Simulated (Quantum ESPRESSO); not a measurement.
# 2H-MoSe2, 1 layer: cutoff convergence, part 2 of 3

Which setting serves for 2H-MoSe2, 1 layer? The runs below step through one kind of setting.

Quantum ESPRESSO 7.5; plane-wave DFT, PBE, GBRV ultrasoft pseudopotentials.

So far. Step 2 (SCF with pw.x: ecutwfc 60 Ry, ecutrho 300 Ry): Inside the slab this potential holds the local part of the pseudopotentials, which can be repulsive at the nuclei; only its value in the vacuum has a meaning of its own. Step 3 (Ground state: ecutwfc 50 Ry, ecutrho 250 Ry): Counted from each run's own zero (the valence top), the vacuum level differs from the first run's by +3 meV.

## Step 4: Self-consistent run: ecutwfc 40 Ry, ecutrho 200 Ry

c2.in reads:

```
&control
  prefix = 'c2'
  outdir = './out'
  pseudo_dir = './pseudo'
  calculation = 'scf'
  tprnfor = .true.
/
&system
  ibrav = 0
  nat = 3
  ntyp = 2
  ecutwfc = 40
  ecutrho = 200
  occupations = 'smearing'
  smearing = 'fd'
  degauss = 0.004
  assume_isolated = 'esm'
  esm_bc = 'bc1'
/
&electrons
  conv_thr = 1e-07
  mixing_beta = 0.4
  electron_maxstep = 120
  mixing_mode = 'local-TF'
/
ATOMIC_SPECIES
  Se  78.9710  se_pbe_v1.uspp.F.UPF
  Mo  95.9500  mo_pbe_v1.uspp.F.UPF
CELL_PARAMETERS angstrom
  3.32000000000000 0.00000000000000 0.00000000000000
  -1.66000000000000 2.87520434056434 0.00000000000000
  0.00000000000000 0.00000000000000 20.53106367355032
ATOMIC_POSITIONS crystal
  Se  0.333333333333 0.666666666667 -0.085993198640
  Mo  0.000000000000 0.000000000000 0.000000000000
  Se  0.333333333333 0.666666666667 0.085993198640
K_POINTS automatic
  12 12 1 0 0 0
```

Launch:

```console
OMP_NUM_THREADS=1 mpirun -n 4 pw.x -nk 4 -in c2.in > c2.out
```

Output:

```text
[banner, memory and clock lines left out]
Program PWSCF v.7.5 starts
[...]
Message from routine setup:
[...]
number of electrons       =        26.00
     number of Kohn-Sham states=           17
     kinetic-energy cutoff     =      40.0000  Ry
     charge density cutoff     =     200.0000  Ry
[...]
number of k points=    19  Fermi-Dirac smearing, width (Ry)=  0.0040
[...]
Dense  grid:    63133 G-vectors     FFT dimensions: (  30,  30, 180)
[...]
negative rho (up, down):  2.723E-03 0.000E+00
     Starting wfcs are   21 randomized atomic wfcs
[...]
negative rho (up, down):  1.452E-03 0.000E+00
[...]
estimated scf accuracy    <       0.18578482 Ry
[...]
negative rho (up, down):  4.255E-04 0.000E+00
[...]
estimated scf accuracy    <       0.08932093 Ry
[...]
negative rho (up, down):  5.889E-05 0.000E+00
[...]
estimated scf accuracy    <       0.02530475 Ry
[...]
negative rho (up, down):  6.385E-05 0.000E+00
[...]
estimated scf accuracy    <       0.00618142 Ry
[...]
negative rho (up, down):  3.056E-05 0.000E+00
[...]
estimated scf accuracy    <       0.00475494 Ry
[...]
negative rho (up, down):  2.970E-05 0.000E+00
[...]
estimated scf accuracy    <       0.00160616 Ry
[...]
negative rho (up, down):  5.047E-04 0.000E+00
[...]
estimated scf accuracy    <       0.00091919 Ry
[...]
negative rho (up, down):  4.568E-03 0.000E+00
[...]
estimated scf accuracy    <       0.00070304 Ry
[...]
negative rho (up, down):  3.940E-03 0.000E+00
[...]
estimated scf accuracy    <       0.00030457 Ry
[...]
negative rho (up, down):  3.656E-03 0.000E+00
[...]
estimated scf accuracy    <       0.00003188 Ry
[...]
negative rho (up, down):  2.847E-03 0.000E+00
[...]
estimated scf accuracy    <       0.00000446 Ry
[...]
negative rho (up, down):  2.771E-03 0.000E+00
[...]
estimated scf accuracy    <       0.00000237 Ry
[...]
negative rho (up, down):  2.749E-03 0.000E+00
[...]
estimated scf accuracy    <       0.00000098 Ry
[...]
negative rho (up, down):  2.766E-03 0.000E+00
[...]
estimated scf accuracy    <       0.00000017 Ry
[...]
negative rho (up, down):  2.764E-03 0.000E+00
[...]
the Fermi energy is    -4.5658 ev
!    total energy              =    -226.68424319 Ry
     estimated scf accuracy    <       0.00000008 Ry
     smearing contrib. (-TS)   =      -0.00000006 Ry
     internal energy E=F+TS    =    -226.68424313 Ry
[...]
one-electron contribution =     667.63784473 Ry
     hartree contribution      =    -337.33190342 Ry
     xc contribution           =     -78.65680499 Ry
     ewald contribution        =    -478.33337946 Ry
     convergence has been achieved in  15 iterations
     negative rho (up, down):  2.764E-03 0.000E+00
[...]
Total force =     0.075015     Total SCF correction =     0.000786
[...]
```

The job ended after 19 s (4 MPI ranks of Arm Neoverse V2, shared host; peak memory 0.44 GiB).

This step gave:

| Quantity | Value |
| --- | --- |
| free energy | -3084.1962 eV |
| Fermi energy | -4.566 eV |
| valence top, on the run's zero | -5.184 eV |
| conduction bottom, on the run's zero | -3.890 eV |
| gap by band count | 1.294 eV |
| vacuum line at the lower end of the cell, over the valence top | 5.184 eV |
| vacuum line at the upper end of the cell, over the valence top | 5.184 eV |

The program's own clock; routines nest. Time by routine:

| routine | wall time (s) | calls |
| --- | --- | --- |
| PWSCF | 18.79 | 1 |
| electrons | 17.74 | 1 |
| c_bands | 9.83 | 16 |
| cegterg | 8.21 | 80 |
| h_psi | 5.95 | 455 |
| fftw | 4.8 | 10380 |
| vloc_psi | 4.75 | 455 |
| mix_rho | 3 | 16 |
| sum_band | 2.59 | 16 |
| newd | 1.53 | 16 |
| ffts | 1.48 | 1754 |
| v_of_rho | 0.87 | 16 |
| calbec | 0.76 | 555 |
| init_run | 0.66 | 1 |

Counted from each run's own zero (the valence top), the vacuum level differs from the first run's by +6 meV.

## Step 5: Ground state: ecutwfc 34 Ry, ecutrho 170 Ry

c3.in, as its differences from the input of step 4:

```diff
@@ -1,3 +1,3 @@
 &control
-  prefix = 'c2'
+  prefix = 'c3'
   outdir = './out'
@@ -11,4 +11,4 @@
   ntyp = 2
-  ecutwfc = 40
-  ecutrho = 200
+  ecutwfc = 34
+  ecutrho = 170
   occupations = 'smearing'
```

Launch:

```console
OMP_NUM_THREADS=1 mpirun -n 4 pw.x -nk 4 -in c3.in > c3.out
```

Output:

```text
[banner, memory and clock lines left out]
Program PWSCF v.7.5 starts
[...]
Message from routine setup:
[...]
number of electrons       =        26.00
     number of Kohn-Sham states=           17
     kinetic-energy cutoff     =      34.0000  Ry
     charge density cutoff     =     170.0000  Ry
[...]
number of k points=    19  Fermi-Dirac smearing, width (Ry)=  0.0040
[...]
Dense  grid:    49427 G-vectors     FFT dimensions: (  27,  27, 162)
[...]
negative rho (up, down):  4.497E-03 0.000E+00
     Starting wfcs are   21 randomized atomic wfcs
[...]
negative rho (up, down):  2.991E-03 0.000E+00
[...]
estimated scf accuracy    <       0.18542057 Ry
[...]
negative rho (up, down):  1.351E-03 0.000E+00
[...]
estimated scf accuracy    <       0.09010419 Ry
[...]
negative rho (up, down):  3.855E-04 0.000E+00
[...]
estimated scf accuracy    <       0.02537782 Ry
[...]
negative rho (up, down):  4.331E-04 0.000E+00
[...]
estimated scf accuracy    <       0.00661319 Ry
[...]
negative rho (up, down):  1.643E-04 0.000E+00
[...]
estimated scf accuracy    <       0.00471285 Ry
[...]
negative rho (up, down):  1.944E-04 0.000E+00
[...]
estimated scf accuracy    <       0.00187616 Ry
[...]
negative rho (up, down):  1.413E-03 0.000E+00
[...]
estimated scf accuracy    <       0.00100110 Ry
[...]
negative rho (up, down):  5.721E-03 0.000E+00
[...]
estimated scf accuracy    <       0.00079417 Ry
[...]
negative rho (up, down):  5.734E-03 0.000E+00
[...]
estimated scf accuracy    <       0.00028278 Ry
[...]
negative rho (up, down):  5.646E-03 0.000E+00
[...]
estimated scf accuracy    <       0.00001772 Ry
[...]
negative rho (up, down):  4.893E-03 0.000E+00
[...]
estimated scf accuracy    <       0.00000463 Ry
[...]
negative rho (up, down):  4.776E-03 0.000E+00
[...]
estimated scf accuracy    <       0.00000228 Ry
[...]
negative rho (up, down):  4.740E-03 0.000E+00
[...]
estimated scf accuracy    <       0.00000015 Ry
[...]
negative rho (up, down):  4.731E-03 0.000E+00
[...]
the Fermi energy is    -4.5693 ev
!    total energy              =    -226.68389533 Ry
     estimated scf accuracy    <       0.00000004 Ry
     smearing contrib. (-TS)   =      -0.00000006 Ry
     internal energy E=F+TS    =    -226.68389527 Ry
[...]
one-electron contribution =     667.65831972 Ry
     hartree contribution      =    -337.35039657 Ry
     xc contribution           =     -78.65843896 Ry
     ewald contribution        =    -478.33337946 Ry
     convergence has been achieved in  14 iterations
     negative rho (up, down):  4.731E-03 0.000E+00
[...]
Total force =     0.074845     Total SCF correction =     0.000131
[...]
```

The job ended after 17 s (4 MPI ranks; peak memory 0.44 GiB; 66 s of CPU time).

Numbers from this step:

* free energy: -3084.1915 eV
* Fermi energy: -4.569 eV
* valence top, on the run's zero: -5.187 eV
* conduction bottom, on the run's zero: -3.894 eV
* gap by band count: 1.293 eV
* vacuum line at the lower end of the cell, over the valence top: 5.187 eV
* vacuum line at the upper end of the cell, over the valence top: 5.187 eV

The program's own clock; routines nest. Time by routine:

| routine | wall time (s) | calls |
| --- | --- | --- |
| PWSCF | 16.1 | 1 |
| electrons | 15.15 | 1 |
| c_bands | 8.54 | 15 |
| cegterg | 7.51 | 75 |
| h_psi | 5.83 | 423 |
| fftw | 5.09 | 9761 |
| vloc_psi | 4.92 | 423 |
| mix_rho | 2.73 | 15 |
| sum_band | 2.15 | 15 |
| ffts | 1.6 | 1603 |
| newd | 1.13 | 15 |
| v_of_rho | 0.65 | 15 |
| init_run | 0.6 | 1 |
| calbec | 0.58 | 518 |

Counted from each run's own zero (the valence top), the vacuum level differs from the first run's by +9 meV.

## Step 6: Self-consistent run: ecutwfc 28 Ry, ecutrho 140 Ry

c4.in, as its differences from the input of step 5:

```diff
@@ -1,3 +1,3 @@
 &control
-  prefix = 'c3'
+  prefix = 'c4'
   outdir = './out'
@@ -11,4 +11,4 @@
   ntyp = 2
-  ecutwfc = 34
-  ecutrho = 170
+  ecutwfc = 28
+  ecutrho = 140
   occupations = 'smearing'
```

Launch:

```console
OMP_NUM_THREADS=1 mpirun -n 4 pw.x -nk 4 -in c4.in > c4.out
```

Output:

```text
[banner, memory and clock lines left out]
Program PWSCF v.7.5 starts
[...]
Message from routine setup:
[...]
number of electrons       =        26.00
     number of Kohn-Sham states=           17
     kinetic-energy cutoff     =      28.0000  Ry
     charge density cutoff     =     140.0000  Ry
[...]
number of k points=    19  Fermi-Dirac smearing, width (Ry)=  0.0040
[...]
Dense  grid:    37065 G-vectors     FFT dimensions: (  24,  24, 150)
[...]
negative rho (up, down):  1.546E-02 0.000E+00
     Starting wfcs are   21 randomized atomic wfcs
[...]
negative rho (up, down):  1.327E-02 0.000E+00
[...]
estimated scf accuracy    <       0.18806331 Ry
[...]
negative rho (up, down):  9.545E-03 0.000E+00
[...]
estimated scf accuracy    <       0.09224592 Ry
[...]
negative rho (up, down):  6.235E-03 0.000E+00
[...]
estimated scf accuracy    <       0.02481146 Ry
[...]
negative rho (up, down):  7.035E-03 0.000E+00
[...]
estimated scf accuracy    <       0.00596321 Ry
[...]
negative rho (up, down):  6.212E-03 0.000E+00
[...]
estimated scf accuracy    <       0.00415682 Ry
[...]
negative rho (up, down):  6.733E-03 0.000E+00
[...]
estimated scf accuracy    <       0.00159017 Ry
[...]
negative rho (up, down):  1.121E-02 0.000E+00
[...]
estimated scf accuracy    <       0.00083906 Ry
[...]
negative rho (up, down):  1.512E-02 0.000E+00
[...]
estimated scf accuracy    <       0.00072527 Ry
[...]
negative rho (up, down):  1.628E-02 0.000E+00
[...]
estimated scf accuracy    <       0.00026252 Ry
[...]
negative rho (up, down):  1.614E-02 0.000E+00
[...]
estimated scf accuracy    <       0.00002004 Ry
[...]
negative rho (up, down):  1.586E-02 0.000E+00
[...]
estimated scf accuracy    <       0.00002923 Ry
[...]
negative rho (up, down):  1.577E-02 0.000E+00
[...]
estimated scf accuracy    <       0.00001299 Ry
[...]
negative rho (up, down):  1.579E-02 0.000E+00
[...]
estimated scf accuracy    <       0.00000012 Ry
[...]
negative rho (up, down):  1.579E-02 0.000E+00
[...]
estimated scf accuracy    <       0.00000116 Ry
[...]
negative rho (up, down):  1.578E-02 0.000E+00
[...]
estimated scf accuracy    <       0.00000121 Ry
[...]
negative rho (up, down):  1.578E-02 0.000E+00
[...]
the Fermi energy is    -4.5939 ev
!    total energy              =    -226.68079601 Ry
     estimated scf accuracy    <       0.00000002 Ry
     smearing contrib. (-TS)   =      -0.00000006 Ry
     internal energy E=F+TS    =    -226.68079595 Ry
[...]
one-electron contribution =     667.70331834 Ry
     hartree contribution      =    -337.39088633 Ry
     xc contribution           =     -78.65984851 Ry
     ewald contribution        =    -478.33337946 Ry
     convergence has been achieved in  16 iterations
     negative rho (up, down):  1.578E-02 0.000E+00
[...]
Total force =     0.074877     Total SCF correction =     0.000269
[...]
```

Elapsed: 14 s, on 4 MPI ranks; peak memory 0.37 GiB.

This step gave:

```
free energy                                                    : -3084.1493 eV
Fermi energy                                                   : -4.594 eV
valence top, on the run's zero                                 : -5.210 eV
conduction bottom, on the run's zero                           : -3.920 eV
gap by band count                                              : 1.290 eV
vacuum line at the lower end of the cell, over the valence top : 5.210 eV
vacuum line at the upper end of the cell, over the valence top : 5.210 eV
```

The program's own clock; routines nest. Time by routine:

| routine | wall time (s) | calls |
| --- | --- | --- |
| PWSCF | 13.79 | 1 |
| electrons | 13.06 | 1 |
| c_bands | 7.98 | 17 |
| cegterg | 7.19 | 85 |
| h_psi | 5.65 | 509 |
| fftw | 4.96 | 11675 |
| vloc_psi | 4.86 | 509 |
| mix_rho | 2.57 | 17 |
| ffts | 1.67 | 1831 |
| sum_band | 1.53 | 17 |
| newd | 0.53 | 17 |
| calbec | 0.5 | 614 |
| v_of_rho | 0.48 | 17 |
| init_run | 0.47 | 1 |

Counted from each run's own zero (the valence top), the vacuum level differs from the first run's by +32 meV.

## Step 7: SCF with pw.x: ecutwfc 22 Ry, ecutrho 110 Ry

c5.in, as its differences from the input of step 6:

```diff
@@ -1,3 +1,3 @@
 &control
-  prefix = 'c4'
+  prefix = 'c5'
   outdir = './out'
@@ -11,4 +11,4 @@
   ntyp = 2
-  ecutwfc = 28
-  ecutrho = 140
+  ecutwfc = 22
+  ecutrho = 110
   occupations = 'smearing'
```

Launch:

```console
OMP_NUM_THREADS=1 mpirun -n 4 pw.x -nk 4 -in c5.in > c5.out
```

Output:

```text
[banner, memory and clock lines left out]
Program PWSCF v.7.5 starts
[...]
Message from routine setup:
[...]
number of electrons       =        26.00
     number of Kohn-Sham states=           17
     kinetic-energy cutoff     =      22.0000  Ry
     charge density cutoff     =     110.0000  Ry
[...]
number of k points=    19  Fermi-Dirac smearing, width (Ry)=  0.0040
[...]
Dense  grid:    25821 G-vectors     FFT dimensions: (  24,  24, 135)
[...]
negative rho (up, down):  4.003E-03 0.000E+00
     Starting wfcs are   21 randomized atomic wfcs
[...]
negative rho (up, down):  2.467E-03 0.000E+00
[...]
estimated scf accuracy    <       0.18854913 Ry
[...]
negative rho (up, down):  1.043E-03 0.000E+00
[...]
estimated scf accuracy    <       0.09364782 Ry
[...]
negative rho (up, down):  2.309E-04 0.000E+00
[...]
estimated scf accuracy    <       0.02398916 Ry
[...]
negative rho (up, down):  1.792E-04 0.000E+00
[...]
estimated scf accuracy    <       0.00601582 Ry
[...]
negative rho (up, down):  5.018E-05 0.000E+00
[...]
estimated scf accuracy    <       0.00431031 Ry
[...]
negative rho (up, down):  5.157E-05 0.000E+00
[...]
estimated scf accuracy    <       0.00244736 Ry
[...]
negative rho (up, down):  2.255E-03 0.000E+00
[...]
estimated scf accuracy    <       0.00152597 Ry
[...]
negative rho (up, down):  6.544E-03 0.000E+00
[...]
estimated scf accuracy    <       0.00086528 Ry
[...]
negative rho (up, down):  5.165E-03 0.000E+00
[...]
estimated scf accuracy    <       0.00042038 Ry
[...]
negative rho (up, down):  5.799E-03 0.000E+00
[...]
estimated scf accuracy    <       0.00032621 Ry
[...]
negative rho (up, down):  4.976E-03 0.000E+00
[...]
estimated scf accuracy    <       0.00018369 Ry
[...]
negative rho (up, down):  4.074E-03 0.000E+00
[...]
estimated scf accuracy    <       0.00007102 Ry
[...]
negative rho (up, down):  4.092E-03 0.000E+00
[...]
estimated scf accuracy    <       0.00003169 Ry
[...]
negative rho (up, down):  3.993E-03 0.000E+00
[...]
estimated scf accuracy    <       0.00002288 Ry
[...]
negative rho (up, down):  3.952E-03 0.000E+00
[...]
estimated scf accuracy    <       0.00000286 Ry
[...]
negative rho (up, down):  3.939E-03 0.000E+00
[...]
estimated scf accuracy    <       0.00000202 Ry
[...]
negative rho (up, down):  3.930E-03 0.000E+00
[...]
estimated scf accuracy    <       0.00000045 Ry
[...]
negative rho (up, down):  3.936E-03 0.000E+00
[...]
the Fermi energy is    -4.5666 ev
!    total energy              =    -226.66398657 Ry
     estimated scf accuracy    <       0.00000004 Ry
     smearing contrib. (-TS)   =      -0.00000006 Ry
     internal energy E=F+TS    =    -226.66398652 Ry
[...]
one-electron contribution =     667.68547187 Ry
     hartree contribution      =    -337.36406061 Ry
     xc contribution           =     -78.65201832 Ry
     ewald contribution        =    -478.33337946 Ry
     convergence has been achieved in  18 iterations
     negative rho (up, down):  3.936E-03 0.000E+00
[...]
Total force =     0.074874     Total SCF correction =     0.000541
[...]
```

The job ended after 7.5 s (4 MPI ranks; peak memory 0.31 GiB; 30 s of CPU time).

This step gave:

```
free energy                                                    : -3083.9206 eV
Fermi energy                                                   : -4.567 eV
valence top, on the run's zero                                 : -5.185 eV
conduction bottom, on the run's zero                           : -3.890 eV
gap by band count                                              : 1.295 eV
vacuum line at the lower end of the cell, over the valence top : 5.185 eV
vacuum line at the upper end of the cell, over the valence top : 5.185 eV
```

The program's own clock; routines nest. Time by routine:

| routine | wall time (s) | calls |
| --- | --- | --- |
| PWSCF | 6.92 | 1 |
| electrons | 6.35 | 1 |
| c_bands | 3.48 | 19 |
| cegterg | 3.06 | 95 |
| h_psi | 2.11 | 444 |
| vloc_psi | 1.61 | 444 |
| fftw | 1.57 | 10725 |
| mix_rho | 1.06 | 19 |
| sum_band | 0.94 | 19 |
| ffts | 0.51 | 1605 |
| v_of_rho | 0.47 | 19 |
| newd | 0.42 | 19 |
| init_run | 0.35 | 1 |
| calbec | 0.33 | 559 |

Counted from each run's own zero (the valence top), the vacuum level differs from the first run's by +7 meV.

## Step 8: Ground state: ecutwfc 18 Ry, ecutrho 90 Ry

c6.in, as its differences from the input of step 7:

```diff
@@ -1,3 +1,3 @@
 &control
-  prefix = 'c5'
+  prefix = 'c6'
   outdir = './out'
@@ -11,4 +11,4 @@
   ntyp = 2
-  ecutwfc = 22
-  ecutrho = 110
+  ecutwfc = 18
+  ecutrho = 90
   occupations = 'smearing'
```

Launch:

```console
OMP_NUM_THREADS=1 mpirun -n 4 pw.x -nk 4 -in c6.in > c6.out
```

Output:

```text
[banner, memory and clock lines left out]
Program PWSCF v.7.5 starts
[...]
Message from routine setup:
[...]
number of electrons       =        26.00
     number of Kohn-Sham states=           17
     kinetic-energy cutoff     =      18.0000  Ry
     charge density cutoff     =      90.0000  Ry
[...]
number of k points=    19  Fermi-Dirac smearing, width (Ry)=  0.0040
[...]
Dense  grid:    19113 G-vectors     FFT dimensions: (  20,  20, 120)
[...]
negative rho (up, down):  3.887E-02 0.000E+00
     Starting wfcs are   21 randomized atomic wfcs
[...]
negative rho (up, down):  3.575E-02 0.000E+00
[...]
estimated scf accuracy    <       0.19503749 Ry
[...]
negative rho (up, down):  2.993E-02 0.000E+00
[...]
estimated scf accuracy    <       0.09615836 Ry
[...]
negative rho (up, down):  2.495E-02 0.000E+00
[...]
estimated scf accuracy    <       0.02345666 Ry
[...]
negative rho (up, down):  2.657E-02 0.000E+00
[...]
estimated scf accuracy    <       0.00568861 Ry
[...]
negative rho (up, down):  2.720E-02 0.000E+00
[...]
estimated scf accuracy    <       0.00395051 Ry
[...]
negative rho (up, down):  2.725E-02 0.000E+00
[...]
estimated scf accuracy    <       0.00250112 Ry
[...]
negative rho (up, down):  3.321E-02 0.000E+00
[...]
estimated scf accuracy    <       0.00201005 Ry
[...]
negative rho (up, down):  3.828E-02 0.000E+00
[...]
estimated scf accuracy    <       0.00142521 Ry
[...]
negative rho (up, down):  3.869E-02 0.000E+00
[...]
estimated scf accuracy    <       0.00115772 Ry
[...]
negative rho (up, down):  4.043E-02 0.000E+00
[...]
estimated scf accuracy    <       0.00092067 Ry
[...]
negative rho (up, down):  4.067E-02 0.000E+00
[...]
estimated scf accuracy    <       0.00085583 Ry
[...]
negative rho (up, down):  4.016E-02 0.000E+00
[...]
estimated scf accuracy    <       0.00052581 Ry
[...]
negative rho (up, down):  3.979E-02 0.000E+00
[...]
estimated scf accuracy    <       0.00010282 Ry
[...]
negative rho (up, down):  3.969E-02 0.000E+00
[...]
estimated scf accuracy    <       0.00002341 Ry
[...]
negative rho (up, down):  3.960E-02 0.000E+00
[...]
estimated scf accuracy    <       0.00003880 Ry
[...]
negative rho (up, down):  3.966E-02 0.000E+00
[...]
estimated scf accuracy    <       0.00000574 Ry
[...]
negative rho (up, down):  3.966E-02 0.000E+00
[...]
the Fermi energy is    -4.6333 ev
!    total energy              =    -226.65765548 Ry
     estimated scf accuracy    <       0.00000008 Ry
     smearing contrib. (-TS)   =      -0.00000006 Ry
     internal energy E=F+TS    =    -226.65765542 Ry
[...]
one-electron contribution =     667.80442538 Ry
     hartree contribution      =    -337.47703614 Ry
     xc contribution           =     -78.65166521 Ry
     ewald contribution        =    -478.33337946 Ry
     convergence has been achieved in  17 iterations
     negative rho (up, down):  3.966E-02 0.000E+00
[...]
Total force =     0.076872     Total SCF correction =     0.000624
[...]
```

The job ended after 6.5 s (4 MPI ranks; peak memory 0.27 GiB; 26 s of CPU time).

Numbers from this step:

- free energy: -3083.8345 eV
- Fermi energy: -4.633 eV
- valence top, on the run's zero: -5.248 eV
- conduction bottom, on the run's zero: -3.961 eV
- gap by band count: 1.287 eV
- vacuum line at the lower end of the cell, over the valence top: 5.248 eV
- vacuum line at the upper end of the cell, over the valence top: 5.248 eV

The program's own clock; routines nest. Time by routine:

| routine | wall time (s) | calls |
| --- | --- | --- |
| PWSCF | 5.94 | 1 |
| electrons | 5.43 | 1 |
| c_bands | 3.27 | 18 |
| cegterg | 2.92 | 90 |
| h_psi | 2.3 | 412 |
| fftw | 2.09 | 9904 |
| vloc_psi | 1.96 | 412 |
| mix_rho | 0.84 | 18 |
| sum_band | 0.8 | 18 |
| ffts | 0.53 | 1292 |
| init_run | 0.32 | 1 |
| newd | 0.29 | 18 |
| v_of_rho | 0.25 | 18 |
| calbec | 0.23 | 522 |

Counted from each run's own zero (the valence top), the vacuum level differs from the first run's by +70 meV.

(Part 2 of 3 ends here.)

[Logs are printed without paths, hosts, clocks, repeated set-up lines and the standing remarks that a program may print on its own settings, such as how far it seeks lower states.]

[Hosts, paths, dates, database ids (printed as entryN), source tags and the programs' standing remarks are cut or masked in the printed files.]

[Maps of the electrostatic potential energy from the unnamed code leave out the sawtooth potential of an applied field or a dipole correction, so their vacuum need not be flat; planar profiles and work functions include it.]
